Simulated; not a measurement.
# B on Fe(100): change of the work function, part 2 of 5

How does B on the hollow site change the work function of Fe(100) as the layer fills?

Plane-wave DFT, PBEsol, built-in PAW (the session's first sound run).

So far, work function, upper face (eV): step 2 (the clean slab) 3.99.

**3. The covered slab, k-mesh 5×5×1, coverage 0.25 ML**

System of this step: Fe20B (B/Fe(100)). The cell holds 21 atoms: 20 Fe and 1 B. Its edges and angles: a = 5.740 Å, b = 5.740 Å, c = 24.207 Å, α = 90.0°, β = 90.0°, γ = 90.0°. Vacuum lies along c.

The clean slab as it ended is repeated in the plane and the adsorbate is set on one face; the cell's size fixes the coverage, and the k-mesh shrinks with it to keep the sampling density about even. Adsorbate and upper layers relax, since the dipole depends on the height.

input.yaml reads:

```yaml
crystal:
  lattice:
    - [5.74, 0.0, 0.0]
    - [0.0, 5.74, 0.0]
    - [0.0, 0.0, 24.2068879758]
  atoms:
    - { symbol: Fe, position: [0.0, 0.0, 0.3717950035], spin: 2.97 }
    - { symbol: Fe, position: [0.25, 0.25, 0.4310756513], spin: 2.3 }
    - { symbol: Fe, position: [0.0, 0.0, 0.4869003495], spin: 2.38 }
    - { symbol: Fe, position: [0.25, 0.25, 0.5444765354], spin: 2.18 }
    - { symbol: Fe, position: [0.0, 0.0, 0.5976477483], spin: 2.86 }
    - { symbol: Fe, position: [0.0, 0.5, 0.3717950035], spin: 2.97 }
    - { symbol: Fe, position: [0.25, 0.75, 0.4310756513], spin: 2.3 }
    - { symbol: Fe, position: [0.0, 0.5, 0.4869003495], spin: 2.38 }
    - { symbol: Fe, position: [0.25, 0.75, 0.5444765354], spin: 2.18 }
    - { symbol: Fe, position: [0.0, 0.5, 0.5976477483], spin: 2.86 }
    - { symbol: Fe, position: [0.5, 0.0, 0.3717950035], spin: 2.97 }
    - { symbol: Fe, position: [0.75, 0.25, 0.4310756513], spin: 2.3 }
    - { symbol: Fe, position: [0.5, 0.0, 0.4869003495], spin: 2.38 }
    - { symbol: Fe, position: [0.75, 0.25, 0.5444765354], spin: 2.18 }
    - { symbol: Fe, position: [0.5, 0.0, 0.5976477483], spin: 2.86 }
    - { symbol: Fe, position: [0.5, 0.5, 0.3717950035], spin: 2.97 }
    - { symbol: Fe, position: [0.75, 0.75, 0.4310756513], spin: 2.3 }
    - { symbol: Fe, position: [0.5, 0.5, 0.4869003495], spin: 2.38 }
    - { symbol: Fe, position: [0.75, 0.75, 0.5444765354], spin: 2.18 }
    - { symbol: Fe, position: [0.5, 0.5, 0.5976477483], spin: 2.86 }
    - { symbol: B, position: [0.25, 0.25, 0.6282049965] }
magnetization:
  spin_polarized: true
kpoints:
  mp_grid: { grid: [5, 5, 1] }
hamiltonian:
  xc: pbesol
scf:
  occupations: { method: fermi_dirac, width: 0.1 }
  convergence: { dr2_threshold: 1.0e-08 }
efield:
  axis: 3
  dipole_correction: true
  ramp_position: 0.97
  ramp_width: 0.06
relax:
  f_tol: 0.02
  max_steps: 60
  constraints: [{ sites: [0, 1, 5, 6, 10, 11, 15, 16] }]
output:
  bader: true
  dos: { projected: true, e_range: [-8, 4] }
  write_potential: true
  write_density: true
  volumetric_format: npy
  elf: true
```

The run is started by

```console
> dft run input.yaml --threads 4 --pin off --max-ram 12288MiB --backend cpu --events-out ev --progress --plain --runs-dir out
```

Numbers of over 12 decimals in the logs are rounded to 6 here.

Output:

```text
[...]
Crystal: 21 atoms, lattice volume = 797.559 Å³
Basis set: ecut = 420 eV, 15677 PW (Γ), exchange–correlation on 80×80×324 points (8 copies of the dense FFT grid, shifted against one another)
Bands: 225, of which v1, the nominal top of the filled ones, is band 162 counted from 1 (161 counted from 0)
Symmetry: 8 space group operations
k-points: 6 of 25
[...]
Starting moments: Σ|m| = 50.76 μB on 20 of 21 sites
[...]
SCF iter   1: F=—  HF=-89119.356475 eV  |F-HF|=—  |Δ(HF+E_count)|=         —  Δρ=4.47e-2 (↑2.15e-2 ↓4.47e-2)  dr2=6.03e1  dr2_m=2.51e0  M=48.916 μB ∫|m|=49.813 μB  β_m=1.00  ethr=3.10e-3  p=-0.000 e·Å  D=-1.86e-6 V/Å  ΔV_dip=0.00 eV  dr2_dipole=3.35e0  V_vac-E_F(+/−)=7.57/7.57 eV  ⟨swp⟩=10.4  Hψ=15112  notcnv=0  defer=160
[...]
SCF iter  16: F=-89117.616554 eV  HF=-89117.616554 eV  |F-HF|=5.24e-10  |Δ(HF+E_count)|=   1.10e-8  Δρ=3.20e-7 (↑3.20e-7 ↓2.18e-7)  dr2=1.81e-9  dr2_m=1.07e-10  M=49.322 μB ∫|m|=51.875 μB  ethr=1.00e-12  p=-0.164 e·Å  D=-3.73e-2 V/Å  ΔV_dip=0.90 eV  dr2_dipole=2.02e-12  V_vac-E_F(+/−)=4.82/3.92 eV  ⟨swp⟩=15.4  Hψ=21284  notcnv=0
SCF 1 converged in 16 iterations: F = -89117.616554 eV  dr2 = 1.81e-9
[...]
relax step   1: F+E_penalty+E_count = -89117.61655360 eV  Δ(F+E_penalty+E_count) = +0.000e0 eV  max|allowed force component| = 1.234e0 eV/Å  Δτ_max = 0.0000 Å  (16 SCF iters, accepted)
[...]
SCF iter  13: F=-89117.797595 eV  HF=-89117.797595 eV  |F-HF|=2.88e-9  |Δ(HF+E_count)|=   1.76e-9  Δρ=3.80e-7 (↑9.03e-8 ↓3.80e-7)  dr2=2.98e-9  dr2_m=2.77e-10  M=49.382 μB ∫|m|=51.882 μB  ethr=1.00e-12  p=-0.151 e·Å  D=-3.43e-2 V/Å  ΔV_dip=0.83 eV  dr2_dipole=5.76e-10  V_vac-E_F(+/−)=4.75/3.92 eV  ⟨swp⟩=11.6  Hψ=15645  notcnv=0
SCF 2 converged in 13 iterations: F = -89117.797595 eV  dr2 = 2.98e-9
relax step   2: F+E_penalty+E_count = -89117.79759503 eV  Δ(F+E_penalty+E_count) = -1.810e-1 eV  max|allowed force component| = 7.322e-1 eV/Å  Δτ_max = 0.0698 Å  (13 SCF iters, accepted)
SCF iter   1: F=—  HF=-89117.847190 eV  |F-HF|=—  |Δ(HF+E_count)|=         —  Δρ=4.32e-3 (↑2.43e-3 ↓4.32e-3)  dr2=1.25e-1  dr2_m=6.10e-2  M=49.419 μB ∫|m|=51.858 μB  β_m=1.00  ethr=1.87e-4  p=-0.151 e·Å  D=-3.43e-2 V/Å  ΔV_dip=0.83 eV  dr2_dipole=9.36e-3  V_vac-E_F(+/−)=4.74/3.91 eV  ⟨swp⟩=4.6  Hψ=7453  notcnv=0  defer=268
[...]
SCF iter  12: F=-89117.910396 eV  HF=-89117.910396 eV  |F-HF|=6.33e-9  |Δ(HF+E_count)|=   3.12e-8  Δρ=3.26e-7 (↑2.11e-7 ↓3.26e-7)  dr2=1.88e-9  dr2_m=1.93e-10  M=49.414 μB ∫|m|=51.837 μB  ethr=1.94e-12  p=-0.131 e·Å  D=-2.96e-2 V/Å  ΔV_dip=0.72 eV  dr2_dipole=7.52e-12  V_vac-E_F(+/−)=4.64/3.92 eV  ⟨swp⟩=11.6  Hψ=17815  notcnv=0
SCF 3 converged in 12 iterations: F = -89117.910396 eV  dr2 = 1.88e-9
[...]
relax step   3: F+E_penalty+E_count = -89117.91039620 eV  Δ(F+E_penalty+E_count) = -1.128e-1 eV  max|allowed force component| = 7.487e-2 eV/Å  Δτ_max = 0.0861 Å  (12 SCF iters, accepted)
SCF iter   1: F=—  HF=-89117.910657 eV  |F-HF|=—  |Δ(HF+E_count)|=         —  Δρ=3.86e-4 (↑3.66e-4 ↓3.86e-4)  dr2=1.94e-3  dr2_m=7.05e-4  M=49.441 μB ∫|m|=51.872 μB  β_m=1.00  ethr=4.11e-6  p=-0.131 e·Å  D=-2.96e-2 V/Å  ΔV_dip=0.72 eV  dr2_dipole=2.53e-4  V_vac-E_F(+/−)=4.64/3.93 eV  ⟨swp⟩=2.8  Hψ=5279  notcnv=0  defer=245
[...]
SCF iter  11: F=-89117.911177 eV  HF=-89117.911177 eV  |F-HF|=4.80e-9  |Δ(HF+E_count)|=   4.18e-9  Δρ=3.38e-7 (↑2.11e-7 ↓3.38e-7)  dr2=4.81e-9  dr2_m=1.81e-10  M=49.452 μB ∫|m|=51.886 μB  ethr=1.00e-12  p=-0.131 e·Å  D=-2.97e-2 V/Å  ΔV_dip=0.72 eV  dr2_dipole=1.24e-9  V_vac-E_F(+/−)=4.64/3.92 eV  ⟨swp⟩=8.8  Hψ=16881  notcnv=0
SCF 4 converged in 11 iterations: F = -89117.911177 eV  dr2 = 4.81e-9
relax step   4: F+E_penalty+E_count = -89117.91117728 eV  Δ(F+E_penalty+E_count) = -7.811e-4 eV  max|allowed force component| = 1.837e-2 eV/Å  Δτ_max = 0.0102 Å  (11 SCF iters, accepted)
NSCF: frozen V_eff on 6 k-points
[...]
SCF converged after 11 iterations
Magnetization: 49.4518 μB (186.2259 up, 136.7741 down)
Absolute magnetization: 51.8871 μB (∫|ρ↑−ρ↓|, with the PAW one-centre terms)
[...]
Per-site moments (μB) at R_I (Å): [(2.956531, 1.025266), (2.318825, 1.014030), (2.298140, 0.992923), (1.837500, 0.828495), (2.459317, 0.840131), (2.956531, 1.025266), (2.283108, 1.006943), (2.298140, 0.992923), (2.227891, 1.000573), (2.459317, 0.840131), (2.956531, 1.025266), (2.283108, 1.006943), (2.298140, 0.992923), (2.227891, 1.000573), (2.459317, 0.840131), (2.956531, 1.025266), (2.252150, 0.999805), (2.298140, 0.992923), (2.264424, 1.015305), (2.459317, 0.840131), (-0.222564, 0.828495)]
Free energy (F): -89117.911177 eV
[...]
Internal energy: -89117.144091 eV  (E = F + TS)
E sigma→0 (E₀):  -89117.527634 eV
Entropy (-TS):   -0.767086 eV (-36.528 meV/atom)
Fermi energy:    2.439344 eV
Dipole field:    D = -0.029716 V/Å  (p = -0.130976 e·Å, saw-weighted, corrected)
Work function:   Φ+ = 4.6429 eV   Φ− = 3.9235 eV
[...]
--- Forces (eV/Å), atoms counted from 1 ---
  atom   1  Fe     0.01833894     0.01833894     0.78606592
  atom   2  Fe    -0.00000000     0.00000000    -1.01308643
  atom   3  Fe     0.00472498     0.00472498     0.00638350
  atom   4  Fe    -0.00000000     0.00000000     0.01836575
  atom   5  Fe     0.00506840     0.00506840    -0.00819331
  atom   6  Fe     0.01833894    -0.01833894     0.78606592
  atom   7  Fe     0.00000000     0.00000000    -0.70365525
  atom   8  Fe     0.00472498    -0.00472498     0.00638350
  atom   9  Fe    -0.00000000     0.00000000     0.00172120
  atom  10  Fe     0.00506840    -0.00506840    -0.00819331
  atom  11  Fe    -0.01833894     0.01833894     0.78606592
  atom  12  Fe     0.00000000     0.00000000    -0.70365525
  atom  13  Fe    -0.00472498     0.00472498     0.00638350
  atom  14  Fe     0.00000000     0.00000000     0.00172120
  atom  15  Fe    -0.00506840     0.00506840    -0.00819331
  atom  16  Fe    -0.01833894    -0.01833894     0.78606592
  atom  17  Fe    -0.00000000     0.00000000    -0.72802063
  atom  18  Fe    -0.00472498    -0.00472498     0.00638350
  atom  19  Fe    -0.00000000     0.00000000     0.00373827
  atom  20  Fe    -0.00506840    -0.00506840    -0.00819331
  atom  21  B      0.00000000     0.00000000    -0.01410133
  max |Σ_I F_I| component: 5.20e-5 eV/Å
--- Band table (eV; the first three rows and the last of 12) ---
  k-point 0 ↑: bands = [... 158 lower, 1.2458, 1.2670, 1.2670, 1.2848, 1.3070, 1.3382, 1.3382, 1.3757, ... 59 higher]
  k-point 1 ↑: bands = [... 158 lower, 1.2224, 1.2322, 1.2528, 1.2654, 1.2954, 1.3211, 1.3331, 1.3779, ... 59 higher]
  k-point 2 ↑: bands = [... 158 lower, 1.1688, 1.1884, 1.1955, 1.2196, 1.2269, 1.2755, 1.2866, 1.3587, ... 59 higher]
  k-point 5 ↓: bands = [... 158 lower, 3.7007, 3.7267, 3.7297, 3.8037, 3.8280, 3.8635, 3.8837, 3.8905, ... 59 higher]
--- Relaxed structure (4 steps of the walk, 4 accepted, 0 SCFs on fresh bases) ---
  F+E_penalty+E_count = -89117.91117728 eV   max|allowed force component| = 1.837e-2 eV/Å
  atoms:
    - { symbol: Fe, position: [0.0, 0.0, 0.371795] }
    - { symbol: Fe, position: [0.25, 0.25, 0.431076] }
    - { symbol: Fe, position: [-0.00255482, -0.00255482, 0.487111] }
    - { symbol: Fe, position: [0.25, 0.25, 0.539218] }
    - { symbol: Fe, position: [0.00816275, 0.00816275, 0.599784] }
    - { symbol: Fe, position: [0.0, 0.5, 0.371795] }
    - { symbol: Fe, position: [0.25, 0.750000, 0.431076] }
    - { symbol: Fe, position: [-0.00255482, 0.502555, 0.487111] }
    - { symbol: Fe, position: [0.25, 0.750000, 0.544966] }
    - { symbol: Fe, position: [0.00816275, 0.491837, 0.599784] }
    - { symbol: Fe, position: [0.5, 0.0, 0.371795] }
    - { symbol: Fe, position: [0.750000, 0.25, 0.431076] }
    - { symbol: Fe, position: [0.502555, -0.00255482, 0.487111] }
    - { symbol: Fe, position: [0.750000, 0.25, 0.544966] }
    - { symbol: Fe, position: [0.491837, 0.00816275, 0.599784] }
    - { symbol: Fe, position: [0.5, 0.5, 0.371795] }
    - { symbol: Fe, position: [0.750000, 0.750000, 0.431076] }
    - { symbol: Fe, position: [0.502555, 0.502555, 0.487111] }
    - { symbol: Fe, position: [0.750000, 0.750000, 0.545876] }
    - { symbol: Fe, position: [0.491837, 0.491837, 0.599784] }
    - { symbol: B, position: [0.25, 0.25, 0.622190] }
--- Bader charges: 21 sites ---
  site symbol  charge [e]  shift [e]    m [muB]
     0     Fe      0.0617     0.0001     3.1102
     1     Fe     -0.0555     0.0000     2.2794
     2     Fe      0.0153     0.0001     2.2778
     3     Fe      0.0359     0.0021     1.8753
     4     Fe      0.1764     0.0022     2.6925
     5     Fe      0.0617     0.0001     3.1102
     6     Fe     -0.0716     0.0000     2.2460
     7     Fe      0.0153     0.0001     2.2778
     8     Fe     -0.0463     0.0000     2.1971
     9     Fe      0.1764     0.0022     2.6925
    10     Fe      0.0617     0.0001     3.1102
    11     Fe     -0.0717     0.0000     2.2460
    12     Fe      0.0154     0.0001     2.2778
    13     Fe     -0.0463     0.0000     2.1971
    14     Fe      0.1764     0.0022     2.6925
    15     Fe      0.0617     0.0001     3.1102
    16     Fe     -0.0795     0.0000     2.2144
    17     Fe      0.0154     0.0001     2.2778
    18     Fe     -0.1175     0.0003     2.2295
    19     Fe      0.1764     0.0022     2.6925
    20      B     -0.5613     0.0109    -0.3551
  estimated error of the sums over rays = 8.3e-4 e
```

Wall time 9 min (4 threads of Arm Neoverse V2, shared host); peak memory 4.6 GiB; 34 min of CPU time.

The steps of the relaxation:

```
step  energy less that of the first step (eV)  largest force component (eV/Å)
   1                                   0.0000                          1.2340
   2                                  -0.1810                          0.7322
   3                                  -0.2938                          0.0749
   4                                  -0.2946                          0.0184
```

The run keeps the 8 symmetry operations that it works with, so distortions that break them were not tested.

The atoms that moved most (Å):

```
atom      dx      dy      dz  length
 B21   0.000   0.000  -0.146   0.146
 Fe4   0.000   0.000  -0.127   0.127
Fe20  -0.047  -0.047   0.052   0.084
Fe10   0.047  -0.047   0.052   0.084
Fe15  -0.047   0.047   0.052   0.084
 Fe5   0.047   0.047   0.052   0.084
Fe19   0.000   0.000   0.034   0.034
Fe18   0.015   0.015   0.005   0.021
```

The relaxed structure:

```
Fe B
1.0
     5.74000    0.00000    0.00000
     0.00000    5.74000    0.00000
     0.00000    0.00000   24.20689
Fe B
20 1
Cartesian
  0.0000 0.0000 9.0000
  1.4350 1.4350 10.4350
  -0.0147 -0.0147 11.7915
  1.4350 1.4350 13.0528
  0.0469 0.0469 14.5189
  0.0000 2.8700 9.0000
  1.4350 4.3050 10.4350
  -0.0147 2.8847 11.7915
  1.4350 4.3050 13.1919
  0.0469 2.8231 14.5189
  2.8700 0.0000 9.0000
  4.3050 1.4350 10.4350
  2.8847 -0.0147 11.7915
  4.3050 1.4350 13.1919
  2.8231 0.0469 14.5189
  2.8700 2.8700 9.0000
  4.3050 4.3050 10.4350
  2.8847 2.8847 11.7915
  4.3050 4.3050 13.2140
  2.8231 2.8231 14.5189
  1.4350 1.4350 15.0613
```

This step gave:

| Item | Value |
| --- | --- |
| energy at zero smearing | -89117.5276 eV |
| total moment | 49.45 μB |
| work function, upper face | 4.643 eV |
| work function, lower face | 3.924 eV |
| dipole along the normal | -0.1310 e·Å |
| step between the vacuum levels | 0.7193 eV |

Running mean over 1.435 Å of the planar mean; the ramp of the sawtooth is left out. The electron's electrostatic potential energy less the Fermi level by z:

```
z (Å)  electron's electrostatic potential energy less the Fermi level (eV)
    3                                                                 3.92
    4                                                                 3.92
    5                                                                 3.92
    6                                                                 3.89
    7                                                                 3.51
    8                                                               -0.799
    9                                                                -8.97
   10                                                                -9.58
   11                                                                -10.3
   12                                                                -10.1
   13                                                                -9.96
   14                                                                -10.5
   15                                                                -7.13
   16                                                                 2.58
   17                                                                 4.50
   18                                                                 4.63
   19                                                                 4.64
   20                                                                 4.64
   21                                                                 4.64
```

The density of states has structure finer than the step of the table below, so its rows give means over 0.25 eV, whole bins alone (the curve runs from -8 to 1.98 eV). Peaks (eV: height): total -3.250: 62.5, -1.680: 77.5, -1.260: 78.7, -1.170: 75.2, -1.020: 92.1, 0.150: 71.5, 0.690: 69.4; up -3.250: 44.6, -2.830: 36.1, -1.680: 62.6, -1.260: 51.2, -1.170: 53.7, -1.080: 52.6, -1.020: 62.6; down 0.150: 68.0, 0.690: 55.7, 1.020: 53.3, 1.290: 41.7, 1.410: 41.9, 1.710: 58.9, 1.860: 45.7.

The density of states by energy, zero at the Fermi level; means over each step; values in states/eV a cell:

```
energy (eV)  total     up   down
      -7.75      0      0      0
      -7.50  0.502  0.502      0
      -7.25   1.59   1.13  0.456
      -7.00   2.48   1.48   1.00
      -6.75   2.08  0.579   1.50
      -6.50   1.47  0.871  0.601
      -6.25   2.27   1.47  0.794
      -6.00   2.67   1.71  0.963
      -5.75   3.10   1.75   1.34
      -5.50   3.62   2.26   1.36
      -5.25   5.99   4.45   1.55
      -5.00   7.32   5.41   1.91
      -4.75   13.3   11.5   1.82
      -4.50   16.6   13.7   2.89
      -4.25   16.8   14.6   2.20
      -4.00   16.7   12.4   4.38
      -3.75   23.7   16.3   7.41
      -3.50   27.0   22.1   4.89
      -3.25   41.0   33.1   7.94
      -3.00   27.2   21.0   6.20
      -2.75   36.7   25.1   11.6
      -2.50   36.2   25.6   10.6
      -2.25   28.0   17.5   10.5
      -2.00   28.4   18.0   10.3
      -1.75   46.3   26.2   20.1
      -1.50   45.1   21.3   23.8
      -1.25   60.3   36.2   24.1
      -1.00   62.3   39.9   22.4
      -0.75   38.1   21.6   16.5
      -0.50   25.5   12.1   13.4
      -0.25   20.8   11.6   9.16
       0.00   25.7   9.33   16.4
       0.25   24.9   4.66   20.3
       0.50   18.6   2.77   15.8
       0.75   27.0   5.08   22.0
       1.00   22.8   2.01   20.8
       1.25   34.4   3.76   30.7
       1.50   31.9   4.76   27.2
       1.75   38.1   2.63   35.5
```

Projected DOS per atom over height of the atomic layer and energy from the Fermi level. Layers: Fe4 Fe4 Fe4 Fe4 Fe4 B from below.

Values in states/eV, 22 rows by 6 columns, each cell a mean:
```
1.18 1.82 1.96 1.83 1.39 0.40
1.71 1.57 1.37 1.57 1.53 0.46
1.35 0.77 0.79 0.77 1.12 0.44
1.78 0.54 0.67 0.47 1.26 0.57
1.50 0.92 0.96 1.01 1.20 0.36
0.92 1.52 1.36 1.65 1.10 0.39
1.56 2.97 3.06 2.94 2.09 0.52
1.91 2.82 2.07 2.60 2.17 0.55
2.06 1.48 1.54 1.38 2.17 0.80
2.16 1.17 1.20 1.12 1.90 0.37
2.56 1.30 1.46 1.24 1.66 0.41
1.66 1.29 1.78 1.56 1.74 0.59
1.33 1.26 0.90 1.17 1.11 0.69
1.02 0.93 0.93 0.71 0.59 0.46
0.41 0.75 1.02 0.88 0.64 0.64
0.22 0.37 0.41 0.43 0.29 0.32
0.14 0.23 0.21 0.26 0.14 0.19
0.09 0.16 0.16 0.17 0.07 0.11
0.04 0.10 0.12 0.07 0.03 0.06
0.06 0.16 0.17 0.08 0.04 0.19
0.04 0.10 0.08 0.03 0.03 0.18
0.00 0.00 0.00 0.03 0.05 0.28
```
Columns: height of the atomic layer (Å) from 9 to 15.1 (not evenly spaced); rows upwards: energy from the Fermi level (eV) from -7.96 to 1.95.

Projected DOS per atom, spin up over height of the atomic layer and energy from the Fermi level. Layers: Fe4 Fe4 Fe4 Fe4 Fe4 B from below.

Values in states/eV, 22 rows by 6 columns, each cell a mean:
```
0.08 0.10 0.11 0.11 0.10 0.28
0.09 0.14 0.11 0.14 0.11 0.37
0.11 0.14 0.15 0.15 0.11 0.33
0.11 0.25 0.15 0.22 0.12 0.40
0.16 0.52 0.71 0.66 0.25 0.21
0.32 0.92 0.79 0.99 0.49 0.16
0.65 2.04 2.17 2.06 1.12 0.17
1.00 1.68 1.01 1.49 1.21 0.20
1.65 0.82 0.76 0.51 1.42 0.21
1.76 0.51 0.73 0.63 1.57 0.23
2.11 0.76 0.86 0.79 1.44 0.21
1.50 1.01 1.36 1.19 1.53 0.30
1.18 1.01 0.59 0.84 0.86 0.08
0.93 0.78 0.75 0.54 0.44 0.14
0.33 0.62 0.89 0.73 0.56 0.48
0.15 0.26 0.32 0.32 0.22 0.21
0.09 0.15 0.14 0.16 0.10 0.10
0.06 0.09 0.09 0.11 0.05 0.07
0.02 0.06 0.07 0.05 0.02 0.03
0.03 0.07 0.08 0.04 0.02 0.07
0.03 0.07 0.06 0.02 0.03 0.13
0.00 0.00 0.00 0.01 0.01 0.07
```
Columns: height of the atomic layer (Å) from 9 to 15.1 (not evenly spaced); rows upwards: energy from the Fermi level (eV) from -7.96 to 1.95.

Projected DOS per atom, spin down over height of the atomic layer and energy from the Fermi level. Layers: Fe4 Fe4 Fe4 Fe4 Fe4 B from below.

Ten even steps from '0' (0.00 states/eV) to '9' (1.85 states/eV), each cell a mean:
```
599960
876770
633350
912160
721150
333331
454451
465651
234443
232210
223211
012211
011113
000001
000000
000000
000000
000000
000000
000000
000000
000001
```
Columns: height of the atomic layer (Å) from 9 to 15.1 (not evenly spaced); rows upwards: energy from the Fermi level (eV) from -7.96 to 1.95.

Site moment by atom:

```
atom  site moment (μB)
 Fe1              2.96
 Fe2              2.32
 Fe3              2.30
 Fe4              1.84
 Fe5              2.46
 Fe6              2.96
 Fe7              2.28
 Fe8              2.30
 Fe9              2.23
Fe10              2.46
Fe11              2.96
Fe12              2.28
Fe13              2.30
Fe14              2.23
Fe15              2.46
Fe16              2.96
Fe17              2.25
Fe18              2.30
Fe19              2.26
Fe20              2.46
 B21             -0.22
```

Spin density in the ca plane at fractional y = 0.250, with atoms of Fe and B within 0.2 Å of it.

Ten even steps from '0' (-0.1 e/Å³) to '9' (4.8 e/Å³), each cell a mean:
```
00000000000000000000000000000000000000000000
00000000000000000000000000000000000000000000
00000000024200001341000000000000000000000000
00000000149410001783000000000000000000000000
00000000024200000341000000000000000000000000
00000000001000000000000000000000000000000000
00000000000000000000000000000000000000000000
00000000000000000000000000000000000000000000
00000000000000000000000000000000000000000000
00000000012100000210000000000000000000000000
00000000038300002641000000000000000000000000
00000000048300002641000000000000000000000000
00000000012100000110000000000000000000000000
00000000000000000000000000000000000000000000
00000000000000000000000000000000000000000000
```
Columns run along c (16.0 Å, from fractional 0.28 to 0.94 of the cell), rows up along a (5.7 Å). Atoms in or near the plane, at fractional coordinates: Fe at (0.43, 0.25), Fe at (0.54, 0.25), Fe at (0.43, 0.75), Fe at (0.54, 0.75), B at (0.62, 0.25).

(Part 2 of 5 ends here.)

[Logs are printed without paths, hosts, clocks, repeated set-up lines and the standing remarks that a program may print on its own settings, such as how far it seeks lower states.]

[Hosts, paths, dates, database ids (printed as entryN), source tags and the programs' standing remarks are cut or masked in the printed files.]

[Maps of the electrostatic potential energy from the program leave out the sawtooth potential of an applied field or a dipole correction, so their vacuum need not be flat; planar profiles and work functions include it.]
